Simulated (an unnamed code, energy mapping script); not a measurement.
# RbCrBr3 in a distorted perovskite structure: J from the energies of magnetic orders (octahedra turned by 9°)

Wanted: the magnetic order of RbCrBr3 in a distorted perovskite structure, its couplings and an estimate of its ordering temperature, by PBEsol+U (3.32 eV).

Calculated with the unnamed code; PBEsol with U = 3.32 eV on Cr d, ortho-atomic projectors; plane waves, U on orthogonalised atomic orbitals unless named otherwise, collinear spin, no spin–orbit coupling.

## (1) Starting point

Symmetry: P4/mbm, No. 127, tetragonal system. The conventional cell has a = 7.333 Å, b = 7.333 Å, c = 5.250 Å, α = 90.00°, β = 90.00°, γ = 90.00°. Rb has 12 Br at 3.41 to 3.99 Å nearest. Cr has 6 Br at 2.62 Å nearest. Nearest to Br lie 2 Cr at 2.62 Å and 4 Rb at 3.67 Å. Nearest to Br lie 2 Cr at 2.62 Å and 4 Rb at 3.41 to 3.99 Å. perovskite prototype, lattice guessed from radii. Farther neighbours and most contacts between anions are not listed.

This cell was built for the study (perovskite prototype, lattice guessed from radii), not taken from an experiment; the compound need not form in this structure.

The parent cell was relaxed beforehand in the unnamed code under PBEsol with U = 3.15 eV on Cr d, ortho-atomic projectors, from parallel moments.

This cell differs from the relaxed one by: octahedra turned by 9°. The bonds from the magnetic cation to the anions keep their length, so the cell shrinks in the plane.

A Hubbard U penalises fractional filling of the shell. It raises the cost of virtual hops to the neighbours, so couplings that rest on such hops usually weaken.

## (2) A run to fix the orbital filling

A corrected shell can settle in several orbital fillings. One parallel run, with an occupation width a fifth wider than the orders use, therefore is to supply the occupation matrices. All orders start from them.

File input.yaml:

```yaml
crystal:
  lattice:
    - [5.1849587075, 5.1849587075, 0.0]
    - [-5.1849587075, 5.1849587075, 0.0]
    - [0.0, 0.0, 5.24958987]
  atoms:
    - { symbol: Rb, position: [0.0, 0.5, 0.5] }
    - { symbol: Rb, position: [0.5, 0.0, 0.5] }
    - { symbol: Cr, position: [0.0, 0.0, 0.0], spin: 3.0 }
    - { symbol: Cr, position: [0.5, 0.5, 0.0], spin: 3.0 }
    - { symbol: Br, position: [0.0, 0.0, 0.5] }
    - { symbol: Br, position: [0.5, 0.5, 0.5] }
    - { symbol: Br, position: [0.28959611, 0.21040389, 0.0] }
    - { symbol: Br, position: [0.71040389, 0.78959611, 0.0] }
    - { symbol: Br, position: [0.21040389, 0.71040389, 0.0] }
    - { symbol: Br, position: [0.78959611, 0.28959611, 0.0] }
magnetization:
  spin_polarized: true
kpoints:
  mp_grid: { grid: [5, 5, 7] }
hamiltonian:
  xc: pbesol
  hubbard:
    sites: [{ species: Cr, l: d, u_eff: 3.32 }]
    projectors: ortho-atomic
scf:
  occupations: { method: fermi_dirac, width: 0.06 }
output:
  eigenvalues: true
```

Command:

```sh
$ dft run input.yaml --threads 4 --pin off --max-ram 8192MiB --backend cpu --events-out ev --progress --plain --runs-dir out
```

Numbers of over 12 decimals in the logs are rounded to 6 here.

Log:

```text
Engine: dft, aarch64-unknown-linux-gnu
Pseudopotentials: kind: paw
Pseudopotential: Rb, paw, valence charge 9, recommended cutoff 420 eV (normal), Rb.paw
Pseudopotential: Cr, paw, valence charge 14, recommended cutoff 420 eV (normal), Cr.paw
Pseudopotential: Br, paw, valence charge 7, recommended cutoff 420 eV (normal), Br.paw
Functional definition: PBEsol
  exchange = pbesol_x
  correlation = pbesol_c
Crystal: 10 atoms, lattice volume = 282.258 Å³
Basis set: ecut = 420 eV, 5537 PW (Γ)
Bands: 57, of which v1, the nominal top of the filled ones, is band 44 counted from 1 (43 counted from 0)
Symmetry: 16 space group operations
Space group: P4/mbm (ITA 127), of the structure as read, at distance tolerance 6.6e-5 Å
Magnetic group: BNS 127.387 (UNI 1047), of the structure as read, at distance tolerance 6.6e-5 Å
k-points: 24 of 175
Non-local potential: Rb, projectors of the file, l = 0: 3, l = 1: 2, l = 2: 2
Non-local potential: Cr, projectors of the file, l = 0: 3, l = 1: 2, l = 2: 3, l = 3: 1
Non-local potential: Br, projectors of the file, l = 0: 2, l = 1: 2, l = 2: 2
PAW form: soft (Blöchl's): semilocal exchange-correlation on the pseudo side does not see the compensation charge
PAW frozen core: Rb, regenerated for the run's functional, and the local potential with it (the file was generated under x = pbe(κ = 0.804, μ = 0.219515), c = pbe(β = 0.066725))
PAW frozen core: Cr, regenerated for the run's functional, and the local potential with it (the file was generated under x = pbe(κ = 0.804, μ = 0.219515), c = pbe(β = 0.066725))
PAW frozen core: Br, regenerated for the run's functional, and the local potential with it (the file was generated under x = pbe(κ = 0.804, μ = 0.219515), c = pbe(β = 0.066725))
PAW one-centre angular grid: Rb, 110 points (default); XC on 64 Gauss nodes
PAW one-centre angular grid: Cr, 590 points (default); XC on 64 Gauss nodes
PAW one-centre angular grid: Br, 110 points (default); XC on 64 Gauss nodes
Initial density: superposition of atomic densities (chi_scale 0.1, normalization cell, long waves kept (reshape's long-wave potential 0.00 eV rms))
Starting moments: Σ|m| = 6 μB on 2 of 10 sites
Initial wavefunctions: pseudopotential atomic-orbital guess
Functional: x = pbesol(κ = 0.804, μ = 0.123457), c = pbesol(β = 0.046)
SCF iter   1: F=—  HF=-29559.504945 eV  |F-HF|=—  |Δ(HF+E_count)|=         —  Δρ=4.12e-2 (↑4.12e-2 ↓1.97e-2)  dr2=6.65e0  dr2_m=1.65e0  M=8.000 μB ∫|m|=8.732 μB  β_m=1.00  ethr=3.10e-3  ⟨swp⟩=10.1  Hψ=13076  notcnv=0  defer=16
preconditioner: auto → Kerker (q_TF=auto, 2.247 Å⁻¹)  [metal: Δε(μ)=0.037 eV  Ē_g=10.141 eV  σ=0.060 eV  W_gap=0.15  n_scr=46 (ndim 8)  ℏωp=18.2 eV  f_vac=0.000  D(μ)=1.99/eV (n_scr^D=4)]
[...]
SCF iter  15: F=—  HF=-29559.095698 eV  |F-HF|=—  |Δ(HF+E_count)|=   1.31e-7  Δρ=4.15e-6 (↑4.15e-6 ↓3.73e-6)  dr2=3.53e-7  dr2_m=7.12e-9  M=8.000 μB ∫|m|=8.898 μB  β_m=0.85  ethr=2.77e-9  ⟨swp⟩=2.0  Hψ=3188  notcnv=0  defer=205
SCF iter  16: F=-29559.095698 eV  HF=-29559.095698 eV  |F-HF|=7.71e-9  |Δ(HF+E_count)|=   5.20e-8  Δρ=1.82e-6 (↑1.82e-6 ↓1.37e-6)  dr2=6.27e-8  dr2_m=1.20e-9  M=8.000 μB ∫|m|=8.898 μB  ethr=1.14e-10  ⟨swp⟩=12.7  Hψ=11349  notcnv=0
SCF 1 converged in 16 iterations: F = -29559.095698 eV  dr2 = 6.27e-8
[...]
Symmetry: 8 space group operations
k-points: 36 of 175
[...]
Starting moments: Σ|m| = 6 μB on 2 of 10 sites; this step starts from the density that it was given
[...]
spin=Collinear: Kerker preconditioning applied to the charge; magnetization (m = ρ↑ − ρ↓) channel mixes plain (no charge-response kernel on spin).
[...]
an SCF along what the orbitals of the run's state read of its open shells (or to have them read: on a GPU, or by another smearing), with 8 of the crystal's symmetry operations given up (36 k-points in place of 24), reached no lower state that the run goes on to. This is no proof of a minimum
SCF converged after 16 iterations
Magnetization: 8.0000 μB (48.0000 up, 40.0000 down)
Absolute magnetization: 8.8839 μB (∫|ρ↑−ρ↓|, with the PAW one-centre terms)
Spin contamination: 0.2568 ħ² per cell (⟨S²⟩ above its minimum at these occupations)
Per-site moments (μB) at R_I (Å): [(0.00228645, 1.407956), (0.00228645, 1.407956), (3.715021, 1.082728), (3.715021, 1.082728), (-0.054308, 1.082728), (-0.054308, 1.082728), (-0.058909, 1.082728), (-0.058909, 1.082728), (-0.058909, 1.082728), (-0.058909, 1.082728)]
Free energy (F): -29559.095698 eV
Harris-Foulkes:  -29559.095698 eV  (|F-HF|=7.71e-9)
Internal energy: -29559.074633 eV  (E = F + TS)
E sigma→0 (E₀):  -29559.085165 eV
Entropy (-TS):   -0.021065 eV (-2.107 meV/atom)
Fermi energy:    5.205051 eV
--- Per-component energies (eV) ---
  E_band       = -848.730887
  E_kinetic    = 1873.091370
  E_local      = -7084.230998  (includes V_loc(G=0)·N_el)
  E_nonlocal   = 948.800579
  E_hartree    = 2655.785691
  E_xc         = -2102.653440
  E_vxc        = -1247.601986  (∫ρ·V_xc dr)
  E_hubbard    = 2.440415  (on-site DFT+U / exact-exchange correction)
  E_vhub       = -10.889071  (the Hubbard potential's part of the band-sum identity)
  E_paw        = -20701.378682  (= ΣΔE_a)
  E_vpaw       = -639.475110  (= ΣTr[D̂ρ^β])
  E_aug_tail   = 0.000678  (compensation charges beyond the density's cutoff)
  E_ewald      = -5152.051207
  E_core_change = 1.120962  (= ΣΔE_core)
  E_smearing   = -0.021065  (= −TS)
  E_closure    = -0.000000  (closes the sum)
  Σ components = -29559.095698   (vs F -29559.095698, Δ=0.00e0)
--- Band table (eV; the first three rows and the last of 48) ---
  k-point 0 ↑: bands = [... 40 lower, 3.5429, 3.5561, 3.5879, 3.5879, 3.8277, 3.8277, 4.1359, 4.1855, ... 9 higher]
  k-point 1 ↑: bands = [... 40 lower, 3.4616, 3.5730, 3.6156, 3.6156, 3.8415, 3.8415, 4.1905, 4.5542, ... 9 higher]
  k-point 2 ↑: bands = [... 40 lower, 3.5123, 3.6102, 3.7603, 3.7603, 3.8685, 3.8685, 4.2036, 4.9554, ... 9 higher]
  k-point 23 ↓: bands = [... 40 lower, 8.8697, 8.9794, 9.5068, 9.5284, 9.5374, 9.5752, 9.7057, 9.7715, ... 9 higher]
Occupation matrices written to <dir>
```

Elapsed: 80 s, on 4 threads of Arm Neoverse V2, shared host; peak memory 2.7 GiB.

Read from the output:

* final state: ferromagnetic
* electrons in the corrected shells: 4.750, 4.750 e
* largest moment: 3.715 μB

## (3) Parallel start in cell A (10 atoms)

Each cell gets its own parallel run on the same mesh, so that most of the mesh error cancels in the differences.

This run holds the same structure in another cell (a 7.333 → 5.250 Å, c 5.250 → 7.333 Å).

File input.yaml:

```yaml
crystal:
  lattice:
    - [0.0, 0.0, 5.24958987]
    - [5.1849587075, 5.1849587075, 0.0]
    - [-5.1849587075, 5.1849587075, 0.0]
  atoms:
    - { symbol: Rb, position: [0.5, 0.0, 0.5] }
    - { symbol: Rb, position: [0.5, 0.5, 0.0] }
    - { symbol: Cr, position: [0.0, 0.0, 0.0], spin: 3.0 }
    - { symbol: Cr, position: [0.0, 0.5, 0.5], spin: 3.0 }
    - { symbol: Br, position: [0.5, 0.0, 0.0] }
    - { symbol: Br, position: [0.5, 0.5, 0.5] }
    - { symbol: Br, position: [0.0, 0.28959611, 0.21040389] }
    - { symbol: Br, position: [0.0, 0.71040389, 0.78959611] }
    - { symbol: Br, position: [0.0, 0.21040389, 0.71040389] }
    - { symbol: Br, position: [0.0, 0.78959611, 0.28959611] }
magnetization:
  spin_polarized: true
kpoints:
  mp_grid: { grid: [7, 5, 5] }
hamiltonian:
  xc: pbesol
  hubbard:
    sites:
      - { species: Cr, l: d, u_eff: 3.32 }
      - { site: 2, l: d, u_eff: 3.32, starting_ns: [{ spin: up, occupation_matrix: cr3_major }, { spin: down, occupation_matrix: cr3_minor }] }
      - { site: 3, l: d, u_eff: 3.32, starting_ns: [{ spin: up, occupation_matrix: cr4_major }, { spin: down, occupation_matrix: cr4_minor }] }
    projectors: ortho-atomic
    occupation_matrices:
      cr3_major:
        matrix:
          - [0.714, 0.0, 0.0, 0.0, 0.0]
          - [0.0, 0.994, 0.0, 0.0, 0.0]
          - [0.0, 0.0, 0.994, 0.0, 0.0]
          - [0.0, 0.0, 0.0, 0.744, 0.087]
          - [0.0, 0.0, 0.0, 0.087, 0.963]
      cr3_minor:
        matrix:
          - [0.113, 0.0, 0.0, 0.0, 0.0]
          - [0.0, 0.038, 0.0, 0.0, 0.0]
          - [0.0, 0.0, 0.038, 0.0, 0.0]
          - [0.0, 0.0, 0.0, 0.109, -0.02]
          - [0.0, 0.0, 0.0, -0.02, 0.042]
      cr4_major:
        matrix:
          - [0.714, 0.0, 0.0, 0.0, 0.0]
          - [0.0, 0.994, 0.0, 0.0, 0.0]
          - [0.0, 0.0, 0.994, 0.0, 0.0]
          - [0.0, 0.0, 0.0, 0.744, -0.087]
          - [0.0, 0.0, 0.0, -0.087, 0.963]
      cr4_minor:
        matrix:
          - [0.113, 0.0, 0.0, 0.0, 0.0]
          - [0.0, 0.038, 0.0, 0.0, 0.0]
          - [0.0, 0.0, 0.038, 0.0, 0.0]
          - [0.0, 0.0, 0.0, 0.109, 0.02]
          - [0.0, 0.0, 0.0, 0.02, 0.042]
scf:
  occupations: { method: fermi_dirac, width: 0.05 }
output:
  eigenvalues: true
```

Log:

```text
[...]
Crystal: 10 atoms, lattice volume = 282.258 Å³
Basis set: ecut = 420 eV, 5537 PW (Γ)
Bands: 57, of which v1, the nominal top of the filled ones, is band 44 counted from 1 (43 counted from 0)
Symmetry: 16 space group operations
[...]
k-points: 24 of 175
[...]
Starting moments: Σ|m| = 6 μB on 2 of 10 sites
[...]
SCF iter   1: F=—  HF=-29560.056656 eV  |F-HF|=—  |Δ(HF+E_count)|=         —  Δρ=3.94e-2 (↑3.94e-2 ↓2.05e-2)  dr2=5.86e0  dr2_m=1.64e0  M=8.000 μB ∫|m|=8.725 μB  β_m=1.00  ethr=3.10e-3  ⟨swp⟩=10.4  Hψ=13164  notcnv=0  defer=15
[...]
SCF iter   8: F=—  HF=-29559.082865 eV  |F-HF|=—  |Δ(HF+E_count)|=   9.79e-3  Δρ=2.85e-4 (↑2.85e-4 ↓2.66e-4)  dr2=7.24e-4  dr2_m=1.74e-6  M=8.000 μB ∫|m|=8.893 μB  β_m=0.30  ethr=3.45e-6  ⟨swp⟩=2.0  Hψ=4196  notcnv=0  defer=216
[...]
spin-set hold released at iteration 8 (site moments contracting): the magnetisation degrees of freedom join the quasi-Newton model from the next iteration; the mixer history was flushed
SCF iter   9: F=—  HF=-29559.087762 eV  |F-HF|=—  |Δ(HF+E_count)|=   4.90e-3  Δρ=2.06e-4 (↑2.05e-4 ↓2.06e-4)  dr2=4.71e-4  dr2_m=1.11e-6  M=8.000 μB ∫|m|=8.893 μB  β_m=0.65  ethr=8.22e-7  ⟨swp⟩=1.0  Hψ=2520  notcnv=0  defer=216
[...]
SCF iter  15: F=-29559.092405 eV  HF=-29559.092405 eV  |F-HF|=3.04e-8  |Δ(HF+E_count)|=   2.44e-8  Δρ=3.19e-6 (↑3.19e-6 ↓1.01e-6)  dr2=5.88e-8  dr2_m=4.39e-9  M=8.000 μB ∫|m|=8.898 μB  ethr=1.14e-10  ⟨swp⟩=12.8  Hψ=12145  notcnv=0
SCF 1 converged in 15 iterations: F = -29559.092405 eV  dr2 = 5.88e-8
[...]
SCF converged after 15 iterations
Magnetization: 8.0000 μB (48.0000 up, 40.0000 down)
Absolute magnetization: 8.8840 μB (∫|ρ↑−ρ↓|, with the PAW one-centre terms)
[...]
Per-site moments (μB) at R_I (Å): [(0.00228909, 1.407956), (0.00228909, 1.407956), (3.715060, 1.082728), (3.715060, 1.082728), (-0.054382, 1.082728), (-0.054382, 1.082728), (-0.058863, 1.082728), (-0.058863, 1.082728), (-0.058863, 1.082728), (-0.058863, 1.082728)]
Free energy (F): -29559.092405 eV
[...]
Internal energy: -29559.077052 eV  (E = F + TS)
E sigma→0 (E₀):  -29559.084729 eV
Entropy (-TS):   -0.015354 eV (-1.535 meV/atom)
Fermi energy:    5.204156 eV
[...]
--- Specified on-site occupations, and those of the state reported ---
  electrons in the specified blocks: 9.4980 specified, 9.5001 found
  site 3 (l=d) ↑: largest change of an orbital's occupation 0.0015; electrons 4.4090 specified, 4.4108 found; spectral distance 0.0013
[...]
site 3 (l=d) ↓: largest change of an orbital's occupation 0.0005; electrons 0.3400 specified, 0.3393 found; spectral distance 0.0009
[...]
--- Band table (eV; the first three rows and the last of 48) ---
  k-point 0 ↑: bands = [... 40 lower, 3.5428, 3.5563, 3.5880, 3.5880, 3.8274, 3.8274, 4.1382, 4.1829, ... 9 higher]
  k-point 1 ↑: bands = [... 40 lower, 3.3720, 3.5357, 3.5745, 3.6946, 3.7894, 3.8070, 4.1845, 4.2967, ... 9 higher]
  k-point 2 ↑: bands = [... 40 lower, 3.4670, 3.5578, 3.6220, 3.6419, 3.7021, 3.7507, 4.2353, 4.2734, ... 9 higher]
  k-point 23 ↓: bands = [... 40 lower, 8.8704, 8.9801, 9.5074, 9.5279, 9.5370, 9.5762, 9.7051, 9.7709, ... 9 higher]
Occupation matrices written to <dir>
```

The job ended after 17 s (4 threads; peak memory 1.1 GiB; 67 s of CPU time).

Spin moment in the sphere by atom:

```tsv
atom	spin moment in the sphere (μB)
Rb1	0.00
Rb2	0.00
Cr3	3.72
Cr4	3.72
Br5	-0.05
Br6	-0.05
Br7	-0.06
Br8	-0.06
Br9	-0.06
Br10	-0.06
```

The run ends ferromagnetic.

## (4) Order 2: compensated +−, cell A of 10 atoms

This order reverses 4 of the 4 neighbours at 5.18 Å, counted for an average magnetic atom.

Edit input.yaml of step 3 so:

```diff
@@ -9,3 +9,3 @@
     - { symbol: Cr, position: [0.0, 0.0, 0.0], spin: 3.0 }
-    - { symbol: Cr, position: [0.0, 0.5, 0.5], spin: 3.0 }
+    - { symbol: Cr, position: [0.0, 0.5, 0.5], spin: -3.0 }
     - { symbol: Br, position: [0.5, 0.0, 0.0] }
@@ -26,3 +26,3 @@
       - { site: 2, l: d, u_eff: 3.32, starting_ns: [{ spin: up, occupation_matrix: cr3_major }, { spin: down, occupation_matrix: cr3_minor }] }
-      - { site: 3, l: d, u_eff: 3.32, starting_ns: [{ spin: up, occupation_matrix: cr4_major }, { spin: down, occupation_matrix: cr4_minor }] }
+      - { site: 3, l: d, u_eff: 3.32, starting_ns: [{ spin: up, occupation_matrix: cr4_minor }, { spin: down, occupation_matrix: cr4_major }] }
     projectors: ortho-atomic
```

Log:

```text
[...]
Crystal: 10 atoms, lattice volume = 282.258 Å³
Basis set: ecut = 420 eV, 5537 PW (Γ)
Bands: 57, of which v1, the nominal top of the filled ones, is band 44 counted from 1 (43 counted from 0)
Symmetry: 8 space group operations
[...]
k-points: 28 of 175
[...]
Starting moments: Σ|m| = 6 μB on 2 of 10 sites
Starting magnetic order: altermagnet, g-wave, planar spin-momentum locking; spin-degenerate planes through Γ normal to [0 0 1], [0 1 -1], [0 1 0], [0 1 1] of the run's lattice
[...]
SCF iter   1: F=—  HF=-29559.596395 eV  |F-HF|=—  |Δ(HF+E_count)|=         —  Δρ=3.09e-2 (↑3.09e-2 ↓3.09e-2)  dr2=5.90e0  dr2_m=1.54e0  M=-0.000 μB ∫|m|=8.474 μB  β_m=1.00  ethr=3.10e-3  ⟨swp⟩=8.0  Hψ=14211  notcnv=0  defer=161
[...]
SCF iter  15: F=—  HF=-29558.903409 eV  |F-HF|=—  |Δ(HF+E_count)|=   4.35e-2  Δρ=1.38e-2 (↑1.23e-2 ↓1.38e-2)  dr2=2.45e0  dr2_m=5.90e-2  M=1.082 μB ∫|m|=8.543 μB  β_m=0.30  ethr=9.57e-5  ⟨swp⟩=1.2  Hψ=3013  notcnv=0  defer=302
[...]
spin-set hold released at iteration 15 (site moments' squared step at or under half its running peak, from the soft ceiling on): the magnetisation degrees of freedom join the quasi-Newton model from the next iteration; the mixer history was flushed
SCF iter  16: F=—  HF=-29558.617221 eV  |F-HF|=—  |Δ(HF+E_count)|=   2.86e-1  Δρ=7.26e-3 (↑5.26e-3 ↓7.26e-3)  dr2=9.55e-2  dr2_m=5.63e-2  M=0.642 μB ∫|m|=8.548 μB  β_m=0.30  ethr=9.57e-5  ⟨swp⟩=4.5  Hψ=6756  notcnv=0  defer=307
[...]
SCF iter  67: F=—  HF=-29558.642660 eV  |F-HF|=—  |Δ(HF+E_count)|=   3.53e-4  Δρ=4.25e-4 (↑4.25e-4 ↓1.58e-4)  dr2=5.79e-4  dr2_m=1.48e-4  M=0.521 μB ∫|m|=8.506 μB  ethr=7.96e-7  ⟨swp⟩=5.3  Hψ=14083  notcnv=0
[...]
iteration 67: the SCF's residuals had fallen too slowly under its mixing. It goes on by minimising its free energy, and can end on another state than longer mixing would; under `scf.algorithm: density_mixing` no SCF does so, but by `scf.convergence.dm_fallback`
SCF iter  68: F=—  HF=-29558.650263 eV  |F-HF|=—  |Δ(HF+E_count)|=   7.60e-3  Δρ=7.79e-4 (↑7.79e-4 ↓3.50e-4)  dr2=3.31e-3  dr2_m=2.83e-4  M=0.550 μB ∫|m|=8.476 μB  ethr=6.58e-7  ⟨swp⟩=9.9  Hψ=26803  notcnv=0
[...]
SCF iter  73: F=-29558.650042 eV  HF=-29558.650042 eV  |F-HF|=3.65e-9  |Δ(HF+E_count)|=  3.02e-10  Δρ=1.28e-6 (↑1.10e-6 ↓1.28e-6)  dr2=6.31e-9  dr2_m=1.78e-9  M=0.523 μB ∫|m|=8.452 μB  ethr=7.18e-12  ⟨swp⟩=1.2  Hψ=12388  notcnv=0
SCF 1 converged in 73 iterations: F = -29558.650042 eV  dr2 = 6.31e-9
[...]
SCF converged after 73 iterations
Magnetization: 0.5227 μB (44.2613 up, 43.7387 down)
Absolute magnetization: 8.4471 μB (∫|ρ↑−ρ↓|, with the PAW one-centre terms)
[...]
Per-site moments (μB) at R_I (Å): [(-5.136455860814141e-5, 1.407956), (-5.136455860799451e-5, 1.407956), (3.773616, 1.082728), (-3.460698, 1.082728), (-0.043773, 1.082728), (0.016880, 1.082728), (0.029723, 1.082728), (0.029723, 1.082728), (0.029723, 1.082728), (0.029723, 1.082728)]
Free energy (F): -29558.650042 eV
[...]
Internal energy: -29558.635116 eV  (E = F + TS)
E sigma→0 (E₀):  -29558.642579 eV
Entropy (-TS):   -0.014927 eV (-1.493 meV/atom)
Fermi energy:    5.354591 eV
[...]
--- Specified on-site occupations, and those of the state reported ---
  electrons in the specified blocks: 9.4980 specified, 9.3954 found
[...]
--- Band table (eV; the first three rows and the last of 56) ---
  k-point 0 ↑: bands = [... 40 lower, 3.5531, 3.5769, 3.5769, 4.9022, 4.9458, 7.9377, 8.3103, 8.4758, ... 9 higher]
  k-point 1 ↑: bands = [... 40 lower, 3.5602, 3.6618, 3.7113, 4.9584, 5.0198, 8.2514, 8.3139, 8.4792, ... 9 higher]
  k-point 2 ↑: bands = [... 40 lower, 3.6092, 3.7564, 3.8195, 4.9719, 5.1924, 8.0867, 8.4115, 8.4862, ... 9 higher]
  k-point 27 ↓: bands = [... 40 lower, 3.5302, 3.8237, 3.8828, 5.5348, 5.5775, 9.6094, 9.7559, 9.7806, ... 9 higher]
Occupation matrices written to <dir>
```

Run time: 2.8 min. Hardware: 4 threads; peak memory 2.3 GiB.

Spin moment in the sphere by atom:

```tsv
atom	spin moment in the sphere (μB)
Rb1	0.00
Rb2	0.00
Cr3	3.77
Cr4	-3.46
Br5	-0.04
Br6	0.02
Br7	0.03
Br8	0.03
Br9	0.03
Br10	0.03
```

The run ends ferrimagnetic, 221.07 meV a magnetic atom above the parallel order of its cell, a difference that unlike orbital or electronic states can set, not exchange alone (energies taken at zero occupation width, not the printed F).

## (5) Mapping onto a Heisenberg model

Each energy difference is a sum of couplings weighted by the pairs that the order reverses. A few near shells are fitted to the differences by least squares. Energies are those extrapolated to zero occupation width, not the free energies F.

The orders side by side; each is measured from the parallel order in the same cell and on the same mesh:

```tsv
order	atoms	energy (meV a magnetic atom)	moments (μB)	moments kept as typed	opposed neighbours at 5.18 Å
parallel	10	0.00	3.72	yes	0
compensated +−	10	221.07	3.46 to 3.77	yes	4
```

The Heisenberg fit (each pair counts twice, positive J is ferromagnetic):

```tsv
pair	distance (Å)	neighbours	J (meV)
Cr–Cr	5.18	4	27.6
```

## (6) What came out

| Item | Value |
| --- | --- |
| couplings | not to be trusted |

Between the runs the occupations of the corrected shell change by more than 0.2 electrons in one orbital, or the parallel runs differ in their moments. Whether a run was caught in another orbital state or the shell answers to the reversal itself, the energy differences hold more than the exchange of fixed moments, so a Heisenberg reading is in doubt. The cell was built from a prototype and relaxed before the change was imposed without further relaxation; a distortion that needs a larger cell, or another structure that the compound may prefer, is not captured.

[Logs and program files are shortened in this print: banners, set-up blocks, solver, clock and traceback lines can be left out without a mark of their own.]

[Logs are printed without paths, hosts, clocks, repeated set-up lines and the standing remarks that a program may print on its own settings, such as how far it seeks lower states.]

[Hosts, paths, dates, database ids (printed as entryN), source tags and the programs' standing remarks are cut or masked in the printed files.]

[Where a cell is said to come from a database of computed structures, the database is the Materials Project.]
